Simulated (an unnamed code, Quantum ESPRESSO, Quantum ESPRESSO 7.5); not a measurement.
# Gate doping of 1T-HfO2, 1 layer

How rigid are the bands of 1T-HfO2, 1 layer under field-effect doping?

Main program and level: Quantum ESPRESSO 7.5; plane-wave DFT, LDA, GBRV ultrasoft pseudopotentials (geometry by the unnamed code with PAW datasets; geometry under PBE).

**1. Starting point**

The cell holds 3 atoms: 2 O and 1 Hf. Its edges and angles: a = 3.240 Å, b = 3.240 Å, c = 24.519 Å, α = 90.0°, β = 90.0°, γ = 120.0°. It derives from HfO2. Vacuum lies along c.

This sheet is a model structure: its symmetry is held, and its stability is not tested here.

**2. Geometry from the unnamed code**

A relaxation in the unnamed code fixes the structure of this slab for the runs on it.

The input, input.yaml:

```yaml
crystal:
  lattice:
    - [3.24, 0.0, 0.0]
    - [-1.62, 2.8059223083, 0.0]
    - [0.0, 0.0, 24.5185908759]
  atoms:
    - { symbol: O, position: [0.6666666667, 0.3333333333, 0.4486391594] }
    - { symbol: Hf, position: [0.0, 0.0, 0.5] }
    - { symbol: O, position: [0.3333333333, 0.6666666667, 0.5513608406] }
kpoints:
  mp_grid: { grid: [12, 12, 1] }
hamiltonian:
  xc: pbe
scf:
  occupations: { method: fermi_dirac, width: 0.05 }
  convergence: { dr2_threshold: 1.0e-08 }
efield:
  axis: 3
  dipole_correction: true
  ramp_position: 0.97
  ramp_width: 0.04
relax:
  f_tol: 0.01
  cell: { fix: [c, alpha, beta] }
output:
  write_potential: true
  write_density: true
  volumetric_format: npy
```

On the command line:

```
dft run input.yaml --threads 4 --pin off --max-ram 8192MiB --backend cpu --events-out ev --progress --plain --runs-dir out
```

Numbers of over 12 decimals in the logs are rounded to 6 here.

Log:

```text
Warning: relax.cell: scf.convergence.dr2_threshold = 1e-8 eV is looser than the 3e-10 eV advised for a relaxation that steers and ends on the stress (1e-10 eV for each atom of the cell: 3). What an SCF threshold leaves in a stress goes as its square root, and in the free energy as the threshold itself, and one threshold admits the most on a small cell: [figures from the program's tests cut] Set scf.convergence.dr2_threshold to 3e-10 eV or tighter. The threshold is an SCF's pass mark: one that does not reach it within its budget of iterations ends unconverged, or closes short of it on a stop that the run arms, and scf.convergence.dr2_threshold's page says what that costs each kind of run
Engine: dft, aarch64-unknown-linux-gnu
Pseudopotentials: kind: paw
Pseudopotential: O, paw, valence charge 6, recommended cutoff 420 eV (normal), O.paw
Pseudopotential: Hf, paw, valence charge 26, recommended cutoff 420 eV (normal), Hf.paw
Functional definition: PBE
  parameter kappa = 0.804
  parameter beta = 0.066725
  exchange = pbe_x(kappa = kappa, mu = beta*pi^2/3)
  correlation = pbe_c(beta = beta)
Crystal: 3 atoms, lattice volume = 222.903 Å³
Basis set: ecut = 420 eV, 4461 PW (Γ), exchange–correlation on 48×48×360 points (8 copies of the dense FFT grid, shifted against one another)
Bands: 23, of which v1, the nominal top of the filled ones, is band 19 counted from 1 (18 counted from 0)
Symmetry: 6 space group operations
k-points: 19 of 144 (time reversal used)
Non-local potential: O, projectors of the file, l = 0: 2, l = 1: 2, l = 2: 1
Non-local potential: Hf, projectors of the file, l = 0: 3, l = 1: 2, l = 2: 2, l = 3: 3
PAW form: soft (Blöchl's): semilocal exchange-correlation on the pseudo side does not see the compensation charge
PAW one-centre angular grid: O, 110 points (default); XC on 64 Gauss nodes
PAW one-centre angular grid: Hf, 590 points (default); XC on 64 Gauss nodes
Initial density: superposition of atomic densities (neutral atoms: chi_scale 0, normalization atom), corrected by the library's trained network
Initial wavefunctions: pseudopotential atomic-orbital guess
Functional: x = pbe(κ = 0.804, μ = 0.219515), c = pbe(β = 0.066725)
SCF iter   1: F=—  HF=-16859.761791 eV  |F-HF|=—  |Δ(HF+E_count)|=         —  Δρ=2.15e-3  dr2=1.35e-2  ethr=1.77e-3  p=0.000 e·Å  D=1.54e-6 V/Å  ΔV_dip=-0.00 eV  dr2_dipole=3.99e-9  V_vac-E_F(+/−)=7.03/7.03 eV  ⟨swp⟩=7.5  Hψ=2226  notcnv=0
efield: sawtooth ramp at fractional position 0.9700 (set: `efield.ramp_position`, or a place that a band, a saddle search or an elastic batch's reference lends), width 0.0400; the density the first Hamiltonian is built on has a dipole p = 0.000 e·Å; the dipole correction subtracts the counter field D = 1.54e-6 V/Å, which shifts the + side's vacuum level by -0.00 eV against the − side's; the planar-averaged density in the ramp window peaks in size at 3.0e-6 e/Å³
preconditioner: auto → none  [insulator: Δε(μ)=3.186 eV  Ē_g=17.059 eV  σ=0.050 eV  W_gap=1.00  n_scr=14 (ndim 8)  ℏωp=14.9 eV  f_vac=0.790  D(μ)=0.00/eV (n_scr^D=0)  ε∞_Penn≈1.8]
SCF iter   2: F=—  HF=-16859.764232 eV  |F-HF|=—  |Δ(HF+E_count)|=   2.44e-3  Δρ=2.68e-3  dr2=1.81e-2  ethr=3.56e-5  p=-0.000 e·Å  D=-3.87e-5 V/Å  ΔV_dip=0.00 eV  dr2_dipole=3.45e-8  V_vac-E_F(+/−)=7.07/7.07 eV  ⟨swp⟩=2.6  Hψ=1039  notcnv=0
SCF iter   3: F=—  HF=-16859.760977 eV  |F-HF|=—  |Δ(HF+E_count)|=   3.26e-3  Δρ=5.30e-4  dr2=5.84e-4  ethr=3.56e-5  p=0.000 e·Å  D=1.86e-5 V/Å  ΔV_dip=-0.00 eV  dr2_dipole=1.85e-8  V_vac-E_F(+/−)=7.10/7.10 eV  ⟨swp⟩=2.0  Hψ=779  notcnv=0
SCF iter   4: F=—  HF=-16859.761379 eV  |F-HF|=—  |Δ(HF+E_count)|=   4.02e-4  Δρ=1.03e-4  dr2=1.89e-5  ethr=1.54e-6  p=-0.000 e·Å  D=-9.75e-5 V/Å  ΔV_dip=0.00 eV  dr2_dipole=4.05e-7  V_vac-E_F(+/−)=7.15/7.15 eV  ⟨swp⟩=2.7  Hψ=802  notcnv=0
SCF iter   5: F=—  HF=-16859.761483 eV  |F-HF|=—  |Δ(HF+E_count)|=   1.04e-4  Δρ=1.06e-4  dr2=4.98e-5  ethr=4.97e-8  p=0.000 e·Å  D=3.58e-4 V/Å  ΔV_dip=-0.01 eV  dr2_dipole=4.93e-6  V_vac-E_F(+/−)=7.16/7.17 eV  ⟨swp⟩=3.2  Hψ=904  notcnv=0
SCF iter   6: F=—  HF=-16859.761492 eV  |F-HF|=—  |Δ(HF+E_count)|=   8.85e-6  Δρ=1.01e-4  dr2=4.72e-5  ethr=4.97e-8  p=-0.000 e·Å  D=-3.50e-4 V/Å  ΔV_dip=0.01 eV  dr2_dipole=4.76e-6  V_vac-E_F(+/−)=7.17/7.16 eV  ⟨swp⟩=2.6  Hψ=763  notcnv=0
SCF iter   7: F=—  HF=-16859.761485 eV  |F-HF|=—  |Δ(HF+E_count)|=   6.58e-6  Δρ=4.41e-5  dr2=8.97e-6  ethr=4.97e-8  p=-0.000 e·Å  D=-1.51e-4 V/Å  ΔV_dip=0.00 eV  dr2_dipole=9.03e-7  V_vac-E_F(+/−)=7.17/7.16 eV  ⟨swp⟩=2.0  Hψ=494  notcnv=0
SCF iter   8: F=—  HF=-16859.761418 eV  |F-HF|=—  |Δ(HF+E_count)|=   6.70e-5  Δρ=1.04e-5  dr2=4.83e-7  ethr=2.36e-8  p=-0.000 e·Å  D=-3.10e-5 V/Å  ΔV_dip=0.00 eV  dr2_dipole=4.69e-8  V_vac-E_F(+/−)=7.17/7.16 eV  ⟨swp⟩=1.9  Hψ=472  notcnv=0
SCF iter   9: F=-16859.761418 eV  HF=-16859.761418 eV  |F-HF|=1.78e-9  |Δ(HF+E_count)|=   1.73e-8  Δρ=7.14e-7  dr2=1.68e-9  ethr=2.63e-11  p=-0.000 e·Å  D=-2.28e-6 V/Å  ΔV_dip=0.00 eV  dr2_dipole=1.86e-10  V_vac-E_F(+/−)=7.17/7.17 eV  ⟨swp⟩=9.2  Hψ=3747  notcnv=0
SCF 1 converged in 9 iterations: F = -16859.761418 eV  dr2 = 1.68e-9
  greatest PAW one-centre occupation: 0.999 electrons in one spin orbital (limit 2), on the Hf atom at site 1 (counted from 0), in its partial waves of l = 0
relax step   1: F+E_penalty+E_count = -16859.76141797 eV  Δ(F+E_penalty+E_count) = +0.000e0 eV  max|allowed force component| = 4.042e0 eV/Å  Δτ_max = 0.0000 Å  P = -4.331 GPa  Ω = 222.903 Å³  fix = [c, alpha, beta]  reactions: c -7.316 GPa  (9 SCF iters, accepted)
Crystal: 3 atoms, lattice volume = 222.254 Å³
Basis set: ecut = 420 eV, 4437 PW (Γ), exchange–correlation on 48×48×360 points (8 copies of the dense FFT grid, shifted against one another)
Initial density: handed on by an earlier stage of this run
Initial wavefunctions: those handed on with the density
iter 1 solved again at ethr=1.30e-3 eV; its pass at ethr=3.10e-3 eV (dr2=4.93e-1 eV) is discarded
SCF iter   1: F=—  HF=-16861.062878 eV  |F-HF|=—  |Δ(HF+E_count)|=         —  Δρ=1.42e-2  dr2=4.98e-1  ethr=1.30e-3  p=-0.000 e·Å  D=-3.83e-6 V/Å  ΔV_dip=0.00 eV  dr2_dipole=1.28e-9  V_vac-E_F(+/−)=7.12/7.12 eV  ⟨swp⟩=1.3  Hψ=2769  notcnv=0
[...]
SCF iter   9: F=-16860.984895 eV  HF=-16860.984895 eV  |F-HF|=1.78e-10  |Δ(HF+E_count)|=   1.25e-7  Δρ=8.61e-7  dr2=1.29e-9  ethr=2.63e-11  p=0.000 e·Å  D=5.59e-7 V/Å  ΔV_dip=-0.00 eV  dr2_dipole=1.10e-12  V_vac-E_F(+/−)=5.32/5.32 eV  ⟨swp⟩=9.1  Hψ=3780  notcnv=0
SCF 3 converged in 9 iterations: F = -16860.984895 eV  dr2 = 1.29e-9
relax step   3: F+E_penalty+E_count = -16860.98489522 eV  Δ(F+E_penalty+E_count) = -1.182e-1 eV  max|allowed force component| = 3.670e-1 eV/Å  Δτ_max = 0.1071 Å  P = +0.754 GPa  Ω = 222.065 Å³  energy of the carried Pulay correction = +6.494e-4 eV  fix = [c, alpha, beta]  reactions: c +0.509 GPa  (9 SCF iters, accepted)
[...]
relax step   4: F+E_penalty+E_count = -16860.99376411 eV  Δ(F+E_penalty+E_count) = -8.869e-3 eV  max|allowed force component| = 2.873e-2 eV/Å  Δτ_max = 0.0132 Å  P = -0.082 GPa  Ω = 224.847 Å³  energy of the carried Pulay correction = -1.497e-3 eV  fix = [c, alpha, beta]  reactions: c -0.049 GPa  (8 SCF iters, accepted)
[...]
relax step   5: F+E_penalty+E_count = -16860.99416000 eV  Δ(F+E_penalty+E_count) = -3.959e-4 eV  max|allowed force component| = 1.066e-3 eV/Å  Δτ_max = 0.0004 Å  P = -0.005 GPa  Ω = 224.495 Å³  energy of the carried Pulay correction = -1.227e-3 eV  fix = [c, alpha, beta]  reactions: c -0.009 GPa  (6 SCF iters, accepted)
Initial wavefunctions: pseudopotential atomic-orbital guess (no wavefunctions were taken with the density)
iter 1 solved again at ethr=6.44e-7 eV; its pass at ethr=3.10e-3 eV (dr2=2.45e-4 eV) is discarded
SCF iter   1: F=—  HF=-16860.995227 eV  |F-HF|=—  |Δ(HF+E_count)|=         —  Δρ=3.49e-5  dr2=2.59e-7  ethr=6.44e-7  p=-0.000 e·Å  D=-4.21e-6 V/Å  ΔV_dip=0.00 eV  dr2_dipole=4.57e-10  V_vac-E_F(+/−)=5.40/5.40 eV  ⟨swp⟩=4.1  Hψ=3506  notcnv=0
efield: sawtooth ramp at fractional position 0.9700 (set: `efield.ramp_position`, or a place that a band, a saddle search or an elastic batch's reference lends), width 0.0400; the density the first Hamiltonian is built on has a dipole p = -0.000 e·Å; the dipole correction subtracts the counter field D = -4.21e-6 V/Å, which shifts the + side's vacuum level by +0.00 eV against the − side's; the planar-averaged density in the ramp window peaks in size at 4.7e-7 e/Å³
eigensolver tolerance schedule: the retry pair's looser diagonalisation over-reported the residual by 941.62 of it (diagonalisation noise at 0.24 of the residual, at the tolerance the schedule requests for it); recorded, not acted on — ethr = c·dr2/N_el stays at c = 1.0e-1
preconditioner: auto → none  [insulator: Δε(μ)=4.833 eV  Ē_g=17.664 eV  σ=0.050 eV  W_gap=1.00  n_scr=14 (ndim 8)  ℏωp=14.9 eV  f_vac=0.805  D(μ)=0.00/eV (n_scr^D=0)  ε∞_Penn≈1.7]
SCF iter   2: F=—  HF=-16860.995309 eV  |F-HF|=—  |Δ(HF+E_count)|=   8.18e-5  Δρ=1.73e-5  dr2=1.32e-7  ethr=6.83e-10  p=0.000 e·Å  D=9.36e-6 V/Å  ΔV_dip=-0.00 eV  dr2_dipole=1.43e-9  V_vac-E_F(+/−)=5.40/5.40 eV  ⟨swp⟩=3.1  Hψ=1016  notcnv=0
SCF iter   3: F=—  HF=-16860.995375 eV  |F-HF|=—  |Δ(HF+E_count)|=   6.57e-5  Δρ=9.95e-6  dr2=1.20e-7  ethr=3.48e-10  p=-0.000 e·Å  D=-1.64e-5 V/Å  ΔV_dip=0.00 eV  dr2_dipole=5.56e-9  V_vac-E_F(+/−)=5.40/5.40 eV  ⟨swp⟩=2.8  Hψ=848  notcnv=0
SCF iter   4: F=—  HF=-16860.995404 eV  |F-HF|=—  |Δ(HF+E_count)|=   2.88e-5  Δρ=4.05e-6  dr2=4.19e-8  ethr=3.15e-10  p=0.000 e·Å  D=1.27e-5 V/Å  ΔV_dip=-0.00 eV  dr2_dipole=2.93e-9  V_vac-E_F(+/−)=5.40/5.40 eV  ⟨swp⟩=2.8  Hψ=746  notcnv=0
SCF iter   5: F=-16860.995411 eV  HF=-16860.995409 eV  |F-HF|=2.08e-6  |Δ(HF+E_count)|=   5.08e-6  Δρ=1.28e-6  dr2=1.09e-9  ethr=2.63e-11  p=0.000 e·Å  D=1.02e-6 V/Å  ΔV_dip=-0.00 eV  dr2_dipole=3.63e-12  V_vac-E_F(+/−)=5.40/5.40 eV  ⟨swp⟩=11.1  Hψ=3611  notcnv=0
SCF 6 converged in 5 iterations: F = -16860.995411 eV  dr2 = 1.09e-9
relax step   6: F+E_penalty+E_count = -16860.99541096 eV  Δ(F+E_penalty+E_count) = -1.251e-3 eV  max|allowed force component| = 8.869e-4 eV/Å  Δτ_max = 0.0000 Å  P = +0.008 GPa  Ω = 224.495 Å³  fix = [c, alpha, beta]  reactions: c -0.001 GPa  stress off target by 1.32e-2 GPa on what of the cell is left free  SCF on the basis re-selected at this cell (its energy is not comparable with the rows above)  (5 SCF iters)
basis re-selected at this cell: Δ(F+E_penalty+E_count) = -1.251e-3 eV, ΔP = +0.013 GPa vs the last step (what re-selecting the basis moved, of the pressure what is left beyond the Pulay correction that the steps carried, after the strain that the cell walked since its last selection, with what the two solves' SCF thresholds leave and, on support functions, any second-order correction that the steps lacked; it is no m [...]
WARN: The output density's exchange-correlation potential varies sharply where the density is thin. Do not read a vacuum level from v_tot or v_xc, or from such a field of the output density. On a cell that repeats whose density bears no net charge and no dipole along the vacuum's axis use v_es (v_loc + v_h of the components); under efield.dipole_correction with no amplitude use v_es + v_field, which holds any externa [...]
SCF converged after 5 iterations
Free energy (F): -16860.995411 eV
Harris-Foulkes:  -16860.995409 eV  (|F-HF|=2.08e-6)
Internal energy: -16860.995411 eV  (E = F + TS)
E sigma→0 (E₀):  -16860.995411 eV
Fermi energy:    -2.072089 eV
Dipole field:    D = -0.000001 V/Å  (p = -0.000002 e·Å, saw-weighted, corrected)
Work function:   Φ+ = 5.4028 eV   Φ− = 5.4028 eV
Levels:          The Fermi level and band energies are counted from a zero that moves with the ramp; work functions are not
--- Per-component energies (eV) ---
  E_band       = -690.529785
  E_kinetic    = 769.716934
  E_local      = -52904.460958  (includes V_loc(G=0)·N_el)
  E_nonlocal   = -1147.122476
  E_hartree    = 25845.636603
  E_xc         = -446.951272
  E_vxc        = -453.558916  (∫ρ·V_xc dr)
  E_paw        = -7243.173580  (= ΣΔE_a)
  E_vpaw       = 1353.615435  (= ΣTr[D̂ρ^β])
  E_aug_tail   = 0.004925  (compensation charges beyond the density's cutoff)
  E_efield     = 0.000000  (sawtooth field / dipole correction)
  E_vefield    = 0.000013  (∫n·V_field dr)
  E_ewald      = 18265.354412
  E_smearing   = -0.000000  (= −TS)
  E_closure    = -0.000000  (closes the sum)
  Σ components = -16860.995411   (vs F -16860.995411, Δ=0.00e0)
--- Forces (eV/Å), atoms counted from 1 ---
  atom   1  O      0.00000000     0.00000000     0.00088545
  atom   2  Hf     0.00000000     0.00000000     0.00000314
  atom   3  O      0.00000000    -0.00000000    -0.00088600
  max |Σ_I F_I| component: 2.59e-6 eV/Å
--- Stress (GPa, compression-positive) ---
        0.013228       0.000000       0.000000
        0.000000       0.013228       0.000000
        0.000000       0.000000      -0.001410
  P = ⅓ Tr σ = 0.0083 GPa (0.083 kbar)
--- Band table (eV; the first three rows and the last of 19) ---
  k-point 0: bands = [... 15 lower, -7.7149, -5.0979, -4.7229, -4.7229, 0.6189, 0.6189, 0.9641, 2.7827]
  k-point 1: bands = [... 15 lower, -7.6347, -5.0733, -4.9426, -4.8246, 0.6104, 0.7828, 1.1777, 2.8500]
  k-point 2: bands = [... 15 lower, -7.4337, -5.6775, -5.0665, -4.7541, 0.5531, 1.2002, 1.6096, 3.0010]
  k-point 18: bands = [... 15 lower, -7.3540, -5.5922, -5.5922, -5.1677, 0.5379, 1.8768, 1.8768, 5.4577]
--- Relaxed structure (5 steps of the walk, 5 accepted, 1 SCFs on fresh bases) ---
  F+E_penalty+E_count = -16860.99541096 eV   max|allowed force component| = 8.869e-4 eV/Å   (the final SCF, on the basis selected at the relaxed cell)
  cell:  # Å, volume = 224.4952 Å³
    - [3.251550, 8.548850930628489e-19, 0]
    - [-1.625775, 2.815925, 0]
    - [0, 0, 24.5185908759]
  atoms:
    - { symbol: O, position: [0.666667, 0.333333, 0.460436] }
    - { symbol: Hf, position: [0, 0, 0.500000] }
    - { symbol: O, position: [0.333333, 0.666667, 0.539564] }
```

The job ended after 12 s (4 threads of Arm Neoverse V2, shared host; peak memory 0.51 GiB; 45 s of CPU time).

Step by step:

```
step  energy less that of the first step (eV)  largest force component (eV/Å)  pressure (GPa)  volume (Å³)
   1                                   0.0000                          4.0417           -4.33       222.90
   2                                  -1.1053                          1.4298           -1.39       222.25
   3                                  -1.2235                          0.3670            0.75       222.06
   4                                  -1.2323                          0.0287           -0.08       224.85
   5                                  -1.2327                          0.0011           -0.01       224.50
  6*                                  -1.2340                          0.0009            0.01       224.50
```

Relaxation steps marked * repeat the geometry before them on a plane-wave basis chosen anew for their cell, so energy and pressure can jump there.

```
cell as run  before  after  change
      a (Å)   3.240  3.252  +0.4 %
      b (Å)   3.240  3.252  +0.4 %
```

The atoms that moved most (Å, along periodic axes as changes of fractional coordinates times the final cell, across vacuum about the mean position):

```
atom     dx     dy      dz  length
  O1  0.000  0.000   0.289   0.289
  O3  0.000  0.000  -0.289   0.289
```

Final coordinates:

```xyz
3
Lattice="3.2516 0.0000 0.0000 -1.6258 2.8159 0.0000 0.0000 0.0000 24.5186" Properties=species:S:1:pos:R:3
O     1.6258    0.9386   11.2892
Hf    0.0000    0.0000   12.2593
O     0.0000    1.8773   13.2293
```

This step gave:

* free energy: -16860.9954 eV
* Fermi energy: -2.072 eV
* gap by band count: 4.833 eV
* symmetry operations: 6
* dipole along the normal: -1.74e-6 e·Å
* vacuum level at the upper face over a Fermi level inside the gap: 5.403 eV
* vacuum level at the lower face over a Fermi level inside the gap: 5.403 eV

[end of part 1 of 7]

[Logs are printed without paths, hosts, clocks, repeated set-up lines and the standing remarks that a program may print on its own settings, such as how far it seeks lower states.]

[Hosts, paths, dates, database ids (printed as entryN), source tags and the programs' standing remarks are cut or masked in the printed files.]

[Maps of the electrostatic potential energy from the unnamed code leave out the sawtooth potential of an applied field or a dipole correction, so their vacuum need not be flat; planar profiles and work functions include it.]
